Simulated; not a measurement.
# Gap series from Co(0001) / 4.0 Å vacuum / Co(0001), part 2 of 2

Aim: how fast does the conductance fall with the vacuum gap, starting from Co(0001) / 4.0 Å vacuum / Co(0001)?

unnamed code; plane-wave DFT, PBE, PAW files, collinear spin; density and current solved under bias between two reservoirs (Landauer), atoms on ideal sites; PAW set soft_1.

So far: The structure; Gap of 4.0 Å.

**2. Gap of 4.0 Å (continued)**

Spin density in the ca plane at fractional y = 0.333, with atoms of Co within 0.2 Å of it.

Values in e/Å³, 5 rows by 16 columns, each cell a mean:
```
0.3 0.5 0.0 0.0 0.2 0.6 0.0 0.0 0.2 0.7 0.0 0.0 0.0 0.0 0.0 0.0
1.2 1.9 0.0 0.0 0.8 2.3 0.0 0.0 0.5 2.6 0.0 0.0 0.0 0.0 0.0 0.0
0.3 0.5 0.0 0.0 0.2 0.5 0.0 0.0 0.1 0.6 0.0 0.0 0.0 0.0 0.0 0.0
0.0 0.0 0.0 0.1 0.0 0.0 0.0 0.1 0.0 0.0 0.0 0.1 0.0 0.0 0.0 0.0
0.0 0.0 0.0 0.1 0.0 0.0 0.0 0.1 0.0 0.0 0.0 0.1 0.0 0.0 0.0 0.0
```
Columns run along c (16.0 Å, from fractional 0.71 to 0.97 of the cell), rows up along a (2.5 Å). Atoms in or near the plane, at fractional coordinates: Co at (0.73, 0.67), Co at (0.79, 0.67), Co at (0.86, 0.67).

ELF in the ca plane at fractional y = 0.333, with atoms of Co within 0.2 Å of it. It is the smooth field of the valence electrons, not physical close to the nuclei.

Ten even steps from '0' (0.00) to '9' (0.73), each cell a mean:
```
23443232223324432332233234323322333210000000
24774244344237752343343368533434444310000000
25994244444248952344442379733444554310000000
24663243334236642333343357523433444210000000
22332332223323332322233233323222233210000000
32223322322332223223223322233223222210000000
33333322322333333223323333333233222110000000
32222322222322223322223322233222222210000000
```
Columns run along c (16.0 Å, from fractional 0.71 to 0.97 of the cell), rows up along a (2.5 Å). Atoms in or near the plane, at fractional coordinates: Co at (0.73, 0.67), Co at (0.79, 0.67), Co at (0.86, 0.67).

Electrostatic potential energy in the ca plane at fractional y = 0.333, with atoms of Co within 0.2 Å of it. With pseudopotentials it is smooth inside the atoms' cores, unlike the true potential.

Ten even steps from '0' (-33 eV) to '9' (18 eV), each cell a mean:
```
84114888788851137887888620268888899999999999
61001799899720006898898300048988999999999999
60000699999710005899998200038999999999999999
71002788889830016888898400058888999999999999
85225887678863248887788732378877899999999999
98778985458987789864478887888744689999999999
98889985347998889863478988898643689999999999
88668886468887678875578876788755799999999999
```
Columns run along c (16.0 Å, from fractional 0.71 to 0.97 of the cell; values clipped at the 3rd and 97th percentile), rows up along a (2.5 Å). Atoms in or near the plane, at fractional coordinates: Co at (0.73, 0.67), Co at (0.79, 0.67), Co at (0.86, 0.67).

I/V at 0.4 V is 0.1629 G0 per cell. The conductance at 0 V is 1.3 times that: the 0 V transmission averaged over ±0.2 eV is 0.20; the step from there to 0.16 is the change of the transmission under bias.

By hand: at 0.8 V the transmission averages 0.154 per spin between −V/2 and V/2, so I ≈ G0 T V = 7.748×10⁻⁵ S × 0.154 × 0.8 V = 9.5e-6 A, against 9.5e-6 A from the program's sum.

**3. The sweep at 5.5 Å, gap 5.5 A, plane to plane**

The gap changes to 5.5 Å.

The cell differs from the one that the last finished run ended in (c 62.982 → 64.482 Å).

Contents of input.yaml:

```yaml
crystal:
  lattice:
    - [2.5054, 0.0, 0.0]
    - [-1.2527, 2.1697400466, 0.0]
    - [0.0, 0.0, 64.4823]
  atoms:
    - { symbol: Co, position: [0.3333333333, 0.6666666667, 0.1085569218], spin: 2.0 }
    - { symbol: Co, position: [0.6666666667, 0.3333333333, 0.1402656233], spin: 2.0 }
    - { symbol: Co, position: [0.3333333333, 0.6666666667, 0.1719743247], spin: 2.0 }
    - { symbol: Co, position: [0.6666666667, 0.3333333333, 0.2036830262], spin: 2.0 }
    - { symbol: Co, position: [0.3333333333, 0.6666666667, 0.2353917277], spin: 2.0 }
    - { symbol: Co, position: [0.6666666667, 0.3333333333, 0.2671004291], spin: 2.0 }
    - { symbol: Co, position: [0.3333333333, 0.6666666667, 0.2988091306], spin: 2.0 }
    - { symbol: Co, position: [0.6666666667, 0.3333333333, 0.330517832], spin: 2.0 }
    - { symbol: Co, position: [0.3333333333, 0.6666666667, 0.3622265335], spin: 2.0 }
    - { symbol: Co, position: [0.6666666667, 0.3333333333, 0.3939352349], spin: 2.0 }
    - { symbol: Co, position: [0.3333333333, 0.6666666667, 0.4256439364], spin: 2.0 }
    - { symbol: Co, position: [0.6666666667, 0.3333333333, 0.4573526379], spin: 2.0 }
    - { symbol: Co, position: [0.6666666667, 0.3333333333, 0.5426473621], spin: 2.0 }
    - { symbol: Co, position: [0.3333333333, 0.6666666667, 0.5743560636], spin: 2.0 }
    - { symbol: Co, position: [0.6666666667, 0.3333333333, 0.6060647651], spin: 2.0 }
    - { symbol: Co, position: [0.3333333333, 0.6666666667, 0.6377734665], spin: 2.0 }
    - { symbol: Co, position: [0.6666666667, 0.3333333333, 0.669482168], spin: 2.0 }
    - { symbol: Co, position: [0.3333333333, 0.6666666667, 0.7011908694], spin: 2.0 }
    - { symbol: Co, position: [0.6666666667, 0.3333333333, 0.7328995709], spin: 2.0 }
    - { symbol: Co, position: [0.3333333333, 0.6666666667, 0.7646082723], spin: 2.0 }
    - { symbol: Co, position: [0.6666666667, 0.3333333333, 0.7963169738], spin: 2.0 }
    - { symbol: Co, position: [0.3333333333, 0.6666666667, 0.8280256753], spin: 2.0 }
    - { symbol: Co, position: [0.6666666667, 0.3333333333, 0.8597343767], spin: 2.0 }
    - { symbol: Co, position: [0.3333333333, 0.6666666667, 0.8914430782], spin: 2.0 }
magnetization:
  spin_polarized: true
kpoints:
  mp_grid: { grid: [9, 9, 1] }
hamiltonian:
  xc: pbe
  pseudopotentials: { kind: paw, paw: { folder: soft_1 } }
scf:
  occupations: { method: fermi_dirac, width: 0.1 }
  max_iter: 80
output:
  current_voltage:
    leads: [[5, 7], [17, 19]]
    bias: [0.4, 0.8]
    kmesh: [20, 20]
    de: 0.036
    electrode_ends: [11, 12]
  write_potential: true
  write_density: true
  volumetric_format: npy
```

Launch:

```
$ dft run input.yaml --threads 4 --pin off --max-ram 15360MiB --backend cpu --events-out ev --progress --plain --runs-dir out
```

Numbers of over 12 decimals in the logs are rounded to 6 here.

Log:

```text
[...]
Crystal: 24 atoms, lattice volume = 350.530 Å³
Basis set: ecut = 420 eV, 6809 PW (Γ)
Bands: 274, of which v1, the nominal top of the filled ones, is band 204 counted from 1 (203 counted from 0)
Symmetry: 12 space group operations
[...]
k-points: 12 of 81 (time reversal used)
[...]
Starting moments: Σ|m| = 48 μB on 24 of 24 sites
[...]
SCF iter   1: F=—  HF=-123016.559259 eV  |F-HF|=—  |Δ(HF+E_count)|=         —  Δρ=5.27e-2 (↑3.08e-2 ↓5.27e-2)  dr2=4.69e1  dr2_m=1.32e0  M=42.842 μB ∫|m|=44.472 μB  β_m=0.30  ethr=3.10e-3  ⟨swp⟩=6.7  Hψ=25745  notcnv=0  defer=403
[...]
SCF iter  16: F=-123025.032127 eV  HF=-123025.032127 eV  |F-HF|=3.93e-8  |Δ(HF+E_count)|=   2.17e-8  Δρ=1.69e-6 (↑1.10e-6 ↓1.69e-6)  dr2=4.33e-8  dr2_m=1.73e-9  M=38.437 μB ∫|m|=42.650 μB  ethr=2.45e-11  ⟨swp⟩=12.3  Hψ=34001  notcnv=0
SCF 1 converged in 16 iterations: F = -123025.032127 eV  dr2 = 4.33e-8
[...]
bias +0 V, iteration  1: dr2 9.03e-2 eV, mean Fermi level 12.7203 eV
bias +0 V, iteration  2: dr2 4.03e-2 eV, mean Fermi level 12.7216 eV
bias +0 V, iteration  3: dr2 6.20e-3 eV, mean Fermi level 12.7186 eV
bias +0 V, iteration  4: dr2 1.47e-3 eV, mean Fermi level 12.7243 eV
bias +0 V, iteration  5: dr2 4.10e-4 eV, mean Fermi level 12.7227 eV
bias +0 V, iteration  6: dr2 5.78e-5 eV, mean Fermi level 12.7207 eV
bias +0 V, iteration  7: dr2 2.07e-5 eV, mean Fermi level 12.7210 eV
bias +0 V, iteration  8: dr2 2.14e-5 eV, mean Fermi level 12.7216 eV
bias +0 V, iteration  9: dr2 3.43e-6 eV, mean Fermi level 12.7218 eV
bias +0 V, iteration 10: dr2 5.66e-7 eV, mean Fermi level 12.7218 eV
bias +0 V, iteration 11: dr2 9.62e-7 eV, mean Fermi level 12.7218 eV
bias +0 V, iteration 12: dr2 8.57e-7 eV, mean Fermi level 12.7218 eV
bias +0 V, iteration 13: dr2 5.12e-7 eV, mean Fermi level 12.7217 eV
bias +0 V, iteration 14: dr2 3.93e-8 eV, mean Fermi level 12.7217 eV
bias +0.4 V, iteration  1: dr2 7.19e2 eV, mean Fermi level 12.7185 eV
bias +0.4 V, iteration  2: dr2 2.40e2 eV, mean Fermi level 12.7268 eV
bias +0.4 V, iteration  3: dr2 5.65e-1 eV, mean Fermi level 12.7200 eV
bias +0.4 V, iteration  4: dr2 1.22e0 eV, mean Fermi level 12.7196 eV
bias +0.4 V, iteration  5: dr2 3.15e-1 eV, mean Fermi level 12.7330 eV
bias +0.4 V, iteration  6: dr2 1.32e-1 eV, mean Fermi level 12.7208 eV
bias +0.4 V, iteration  7: dr2 2.47e-2 eV, mean Fermi level 12.7244 eV
bias +0.4 V, iteration  8: dr2 2.96e-2 eV, mean Fermi level 12.7198 eV
bias +0.4 V, iteration  9: dr2 4.29e-3 eV, mean Fermi level 12.7239 eV
bias +0.4 V, iteration 10: dr2 3.72e-3 eV, mean Fermi level 12.7220 eV
bias +0.4 V, iteration 11: dr2 8.91e-4 eV, mean Fermi level 12.7217 eV
bias +0.4 V, iteration 12: dr2 2.95e-5 eV, mean Fermi level 12.7218 eV
bias +0.4 V, iteration 13: dr2 1.58e-5 eV, mean Fermi level 12.7218 eV
bias +0.4 V, iteration 14: dr2 1.07e-5 eV, mean Fermi level 12.7219 eV
bias +0.4 V, iteration 15: dr2 1.35e-6 eV, mean Fermi level 12.7218 eV
bias +0.4 V, iteration 16: dr2 6.01e-7 eV, mean Fermi level 12.7218 eV
bias +0.4 V, iteration 17: dr2 6.71e-7 eV, mean Fermi level 12.7219 eV
bias +0.4 V, iteration 18: dr2 1.98e-7 eV, mean Fermi level 12.7218 eV
bias +0.4 V, iteration 19: dr2 3.85e-8 eV, mean Fermi level 12.7218 eV
bias +0.8 V, iteration  1: dr2 1.08e-2 eV, mean Fermi level 12.7217 eV
bias +0.8 V, iteration  2: dr2 5.22e-3 eV, mean Fermi level 12.7213 eV
bias +0.8 V, iteration  3: dr2 4.87e-4 eV, mean Fermi level 12.7214 eV
bias +0.8 V, iteration  4: dr2 1.52e-4 eV, mean Fermi level 12.7209 eV
bias +0.8 V, iteration  5: dr2 3.81e-4 eV, mean Fermi level 12.7214 eV
bias +0.8 V, iteration  6: dr2 2.03e-5 eV, mean Fermi level 12.7212 eV
bias +0.8 V, iteration  7: dr2 1.23e-5 eV, mean Fermi level 12.7212 eV
bias +0.8 V, iteration  8: dr2 1.08e-6 eV, mean Fermi level 12.7211 eV
bias +0.8 V, iteration  9: dr2 2.42e-7 eV, mean Fermi level 12.7211 eV
bias +0.8 V, iteration 10: dr2 1.67e-7 eV, mean Fermi level 12.7211 eV
bias +0.8 V, iteration 11: dr2 8.33e-8 eV, mean Fermi level 12.7211 eV
transmission: 300 of 2992 steps passed
transmission: 606 of 2992 steps passed
[...]
transmission: 2992 of 2992 steps passed
[...]
SCF converged after 16 iterations
Magnetization: 38.4372 μB (223.2186 up, 184.7814 down)
Absolute magnetization: 42.6981 μB (∫|ρ↑−ρ↓|, with the PAW one-centre terms)
[...]
Per-site moments (μB) at R_I (Å): [(1.770768, 1.033141), (1.688562, 1.033141), (1.650748, 1.033141), (1.656352, 1.033141), (1.656229, 1.033141), (1.653183, 1.033141), (1.653360, 1.033141), (1.656337, 1.033141), (1.656179, 1.033141), (1.650163, 1.033141), (1.688194, 1.033141), (1.769664, 1.033141), (1.769664, 1.033141), (1.688194, 1.033141), (1.650163, 1.033141), (1.656179, 1.033141), (1.656337, 1.033141), (1.653360, 1.033141), (1.653183, 1.033141), (1.656229, 1.033141), (1.656352, 1.033141), (1.650748, 1.033141), (1.688562, 1.033141), (1.770768, 1.033141)]
Free energy (F): -123025.032127 eV
[...]
Internal energy: -123024.219199 eV  (E = F + TS)
E sigma→0 (E₀):  -123024.625663 eV
Entropy (-TS):   -0.812927 eV (-33.872 meV/atom)
Fermi energy:    12.718186 eV
[...]
--- Band table (eV; the first three rows and the last of 24) ---
  k-point 0 ↑: bands = [... 200 lower, 11.1827, 11.1827, 11.1827, 11.1827, 11.3336, 11.3336, 11.3336, 11.3336, ... 66 higher]
  k-point 1 ↑: bands = [... 200 lower, 10.9852, 10.9852, 11.0461, 11.0673, 11.1393, 11.1393, 11.1506, 11.1760, ... 66 higher]
  k-point 2 ↑: bands = [... 200 lower, 11.0868, 11.0868, 11.1264, 11.1265, 11.2002, 11.2002, 11.2278, 11.2371, ... 66 higher]
  k-point 11 ↓: bands = [... 200 lower, 13.6098, 13.6100, 13.6575, 13.6576, 13.6576, 13.6578, 13.6649, 13.6650, ... 66 higher]
--- Current–voltage curve ---
[...]
electrodes : end at 29.49 and 34.99 Å
  density    : 290 bands, filled at a thermal energy of 1.000e-1 eV; current at 300 K
[...]
At 0 V the conductance is 2.8376e-6 S, 5.2199e13 S/m².
```

The job ended after 25 min (4 threads of Arm Neoverse V1, shared host; peak memory 3.6 GiB; 1.6 h of CPU time).

This step gave:

* free energy: -123025.0321 eV
* energy at zero smearing: -123024.6257 eV
* Fermi energy: 12.72 eV
* absolute magnetization: 42.70 μB
* conductance at 0 V: 5.22e13 S/m²
* conductance at 0 V per cell: 0.03662 G₀
* current at 0.4 V: 5.98e-7 A
* voltage drop at 0.4 V: 0.3928 V
* current at 0.8 V: 1.15e-6 A
* voltage drop at 0.8 V: 0.7875 V
* I/V at the lowest positive bias, per cell: 0.01930 G₀

Cell area 5.436 Å². Table of current through one cell by bias:

| bias (V) | I (μA) | current ampere up (μA) | current_ampere down (μA) |
| --- | --- | --- | --- |
| 0.000 | 0 | 0 | 0 |
| 0.400 | 0.598 | 0.307 | 0.291 |
| 0.800 | 1.15 | 0.543 | 0.612 |

Curves for up to five of the biases; the window between the two Fermi levels is ±V/2. Transmission per spin, zone mean, spin up against energy, zero at the mean Fermi level; read off at these points:

| energy (eV) | 0 V | 0.4 V | 0.8 V |
| --- | --- | --- | --- |
| -0.684 | - | - | 0.00812 |
| -0.648 | - | - | 0.00722 |
| -0.576 | - | - | 0.00942 |
| -0.540 | - | - | 0.0103 |
| -0.504 | - | - | 0.0106 |
| -0.432 | - | 0.0116 | 0.0117 |
| -0.396 | - | 0.0122 | 0.0123 |
| -0.360 | - | 0.0128 | 0.0129 |
| -0.324 | - | 0.0135 | 0.0137 |
| -0.252 | 0.0149 | 0.0151 | 0.0149 |
| -0.216 | 0.0157 | 0.0156 | 0.0164 |
| -0.180 | 0.0166 | 0.0170 | 0.0174 |
| -0.108 | 0.0187 | 0.0192 | 0.0125 |
| -0.072 | 0.0200 | 0.0206 | 0.0132 |
| -0.036 | 0.0210 | 0.0220 | 0.0138 |
| 0.000 | 0.0226 | 0.0236 | 0.0145 |
| 0.036 | 0.0243 | 0.0252 | 0.0153 |
| 0.072 | 0.0261 | 0.0160 | 0.0162 |
| 0.108 | 0.0280 | 0.0169 | 0.0171 |
| 0.180 | 0.0326 | 0.0187 | 0.0192 |
| 0.216 | 0.0344 | 0.0197 | 0.0203 |
| 0.252 | 0.0315 | 0.0207 | 0.0216 |
| 0.324 | - | 0.0232 | 0.0247 |
| 0.360 | - | 0.0246 | 0.0263 |
| 0.396 | - | 0.0261 | 0.0287 |
| 0.432 | - | 0.0278 | 0.0315 |
| 0.504 | - | - | 0.0229 |
| 0.540 | - | - | 0.0243 |
| 0.576 | - | - | 0.0260 |
| 0.648 | - | - | 0.0304 |
| 0.684 | - | - | 0.0334 |

Curves for up to five of the biases; the window between the two Fermi levels is ±V/2. The transmission per spin, zone mean, spin down by energy, zero at the mean Fermi level; read off at these points:

| energy (eV) | 0 V | 0.4 V | 0.8 V |
| --- | --- | --- | --- |
| -0.684 | - | - | 0.0161 |
| -0.648 | - | - | 0.0134 |
| -0.612 | - | - | 0.0135 |
| -0.576 | - | - | 0.0177 |
| -0.540 | - | - | 0.0248 |
| -0.504 | - | - | 0.0192 |
| -0.468 | - | 0.0199 | 0.0246 |
| -0.432 | - | 0.0172 | 0.0416 |
| -0.396 | - | 0.0204 | 0.0339 |
| -0.360 | - | 0.0205 | 0.0276 |
| -0.324 | - | 0.0209 | 0.0411 |
| -0.288 | 0.0464 | 0.0324 | 0.0219 |
| -0.252 | 0.0372 | 0.0344 | 0.0158 |
| -0.216 | 0.0489 | 0.0219 | 0.0147 |
| -0.180 | 0.0509 | 0.00987 | 0.0143 |
| -0.144 | 0.0500 | 0.00621 | 0.0235 |
| -0.108 | 0.0299 | 0.0130 | 0.0316 |
| -0.072 | 0.0623 | 0.00949 | 0.0251 |
| -0.036 | 0.0681 | 0.0140 | 0.0204 |
| 0.000 | 0.0396 | 0.0172 | 0.0222 |
| 0.036 | 0.0625 | 0.0241 | 0.00645 |
| 0.072 | 0.0455 | 0.0264 | 0.0139 |
| 0.108 | 0.0207 | 0.0267 | 0.0136 |
| 0.144 | 0.0193 | 0.0268 | 0.0147 |
| 0.180 | 0.0289 | 0.0200 | 0.0163 |
| 0.216 | 0.0143 | 0.0168 | 0.0180 |
| 0.252 | 0.0153 | 0.0157 | 0.0211 |
| 0.288 | 0.0133 | 0.0133 | 0.0173 |
| 0.324 | - | 0.0109 | 0.0242 |
| 0.360 | - | 0.0110 | 0.0248 |
| 0.396 | - | 0.0118 | 0.0125 |
| 0.432 | - | 0.0116 | 0.0153 |
| 0.468 | - | 0.0122 | 0.0153 |
| 0.504 | - | - | 0.0128 |
| 0.540 | - | - | 0.0187 |
| 0.576 | - | - | 0.0131 |
| 0.612 | - | - | 0.0127 |
| 0.648 | - | - | 0.0139 |
| 0.684 | - | - | 0.0140 |

Table of open channels of the leads at 0 V, zone mean by energy, zero at the Fermi level:

| energy (eV) | channels left up | channels_left down | channels right up | channels_right down |
| --- | --- | --- | --- | --- |
| -0.288 | 0.557 | 1.21 | 0.557 | 1.21 |
| -0.252 | 0.555 | 1.28 | 0.555 | 1.28 |
| -0.216 | 0.555 | 1.31 | 0.555 | 1.31 |
| -0.180 | 0.54 | 1.19 | 0.54 | 1.19 |
| -0.144 | 0.54 | 1.27 | 0.54 | 1.27 |
| -0.108 | 0.54 | 1.32 | 0.54 | 1.32 |
| -0.072 | 0.54 | 1.41 | 0.54 | 1.41 |
| -0.036 | 0.51 | 1.35 | 0.51 | 1.35 |
| 0.000 | 0.54 | 1.32 | 0.54 | 1.32 |
| 0.036 | 0.54 | 1.27 | 0.54 | 1.27 |
| 0.072 | 0.54 | 1.29 | 0.54 | 1.29 |
| 0.108 | 0.57 | 1.26 | 0.57 | 1.26 |
| 0.144 | 0.6 | 1.23 | 0.6 | 1.23 |
| 0.180 | 0.6 | 1.28 | 0.6 | 1.28 |
| 0.216 | 0.66 | 1.26 | 0.66 | 1.26 |
| 0.252 | 0.72 | 1.26 | 0.72 | 1.26 |
| 0.288 | 0.705 | 1.20 | 0.705 | 1.20 |

Table of Hartree potential energy less that at 0 V, planar mean by z:

| z (Å) | 0.4 V (eV) | 0.8 V (eV) |
| --- | --- | --- |
| 2 | 0.0765 | 0.152 |
| 4 | 0.151 | 0.302 |
| 6 | 0.201 | 0.402 |
| 8 | 0.200 | 0.400 |
| 10 | 0.200 | 0.399 |
| 12 | 0.200 | 0.399 |
| 14 | 0.199 | 0.398 |
| 16 | 0.199 | 0.397 |
| 18 | 0.198 | 0.396 |
| 20 | 0.197 | 0.395 |
| 22 | 0.197 | 0.395 |
| 24 | 0.196 | 0.393 |
| 26 | 0.195 | 0.393 |
| 28 | 0.192 | 0.389 |
| 30 | 0.190 | 0.387 |
| 32 | 0.0211 | 0.0594 |
| 34 | -0.177 | -0.359 |
| 36 | -0.190 | -0.384 |
| 38 | -0.192 | -0.387 |
| 40 | -0.194 | -0.391 |
| 42 | -0.195 | -0.392 |
| 44 | -0.196 | -0.392 |
| 46 | -0.196 | -0.394 |
| 48 | -0.197 | -0.395 |
| 50 | -0.199 | -0.398 |
| 52 | -0.199 | -0.399 |
| 54 | -0.200 | -0.400 |
| 56 | -0.200 | -0.401 |
| 58 | -0.201 | -0.403 |
| 60 | -0.166 | -0.336 |
| 62 | -0.0927 | -0.189 |
| 64 | -0.0174 | -0.0369 |

I/V at 0.4 V is 0.01930 G0 per cell, against 0.1629 at 4 Å. The conductance at 0 V is 1.9 times that: the 0 V transmission averaged over ±0.2 eV is 0.033; the step from there to 0.019 is the change of the transmission under bias.

By hand for the two widest gaps: β = ln(0.163/0.0193) / (5.5 − 4) Å = 1.42 Å⁻¹, and ħ²β²/8m = 0.9525 eV Å² × β² = 1.93 eV.

**4. Differences of the sweep at 4.0 Å**

This step: plane-wave DFT, PBE, PAW files, collinear spin; density and current solved under bias between two reservoirs (Landauer), differences of the sweep; PAW set soft_1.

Table of dI/dV by differences by bias:

| bias (V) | dI/dV by differences (G0 a cell) |
| --- | --- |
| 0.200 | 0.163 |
| 0.600 | 0.142 |

**5. Differences of the sweep at 5.5 Å**

Table of dI/dV by differences by bias:

| bias (V) | dI/dV by differences (G0 a cell) |
| --- | --- |
| 0.200 | 0.0193 |
| 0.600 | 0.0180 |

**6. Fit against the gap**

This step: plane-wave DFT, PBE, PAW files, collinear spin; density and current solved under bias between two reservoirs (Landauer), atoms on ideal sites; fit of ln against the gap; PAW set soft_1.

Conductance at 0 V against gap:

| gap (Å) | conductance at 0 V (S/m²) |
| --- | --- |
| 4.000 | 3.0e14 |
| 5.500 | 5.2e13 |

Current at 0.8 V against gap:

| gap (Å) | current at 0.8 V (μA) |
| --- | --- |
| 4.000 | 9.46 |
| 5.500 | 1.15 |

**7. Outcome**

```json
{
  "I/V at 0.4 V, gap 4 Å": "0.1629 G0 per cell",
  "I/V at 0.4 V, gap 5.5 Å": "0.01930 G0 per cell",
  "decay constant β between the two widest gaps": "1.42 Å⁻¹",
  "apparent barrier ħ²β²/8m from the widest gaps": "1.93 eV"
}
```

**Reading.** Between the two widest gaps the current (at 0.4 V) falls by a factor of 4.1 per ångström (β = 1.4 Å⁻¹), an apparent barrier of 1.9 eV. The gaps are counted from plane to plane of nuclei. That is far under a work function; overlap of the surface potentials can't be assumed to explain it, and resonant states of the two faces may carry the current. The conductance at 0 V is 1.3 times I/V at 4 Å and 1.9 times I/V at 5.5 Å. At 5.5 Å the 0 V transmission averaged over ±0.2 eV is 0.033; the step from there to 0.019 is the change of the transmission under bias. The decay is taken from the current. At 0.8 V the share of the bias that falls between the cuts in the two leads rises from 89 % at 4 Å to 98.4 % at 5.5 Å. On every other k-point the current at 5.5 Å differs by up to 23 % (at 0.4 V), so the mesh isn't converged. One magnetic start was tried, and the two spins conduct in parallel without mixing.

[Logs are printed without paths, hosts, clocks, repeated set-up lines and the standing remarks that a program may print on its own settings, such as how far it seeks lower states.]

[Hosts, paths, dates, database ids (printed as entryN), source tags and the programs' standing remarks are cut or masked in the printed files.]
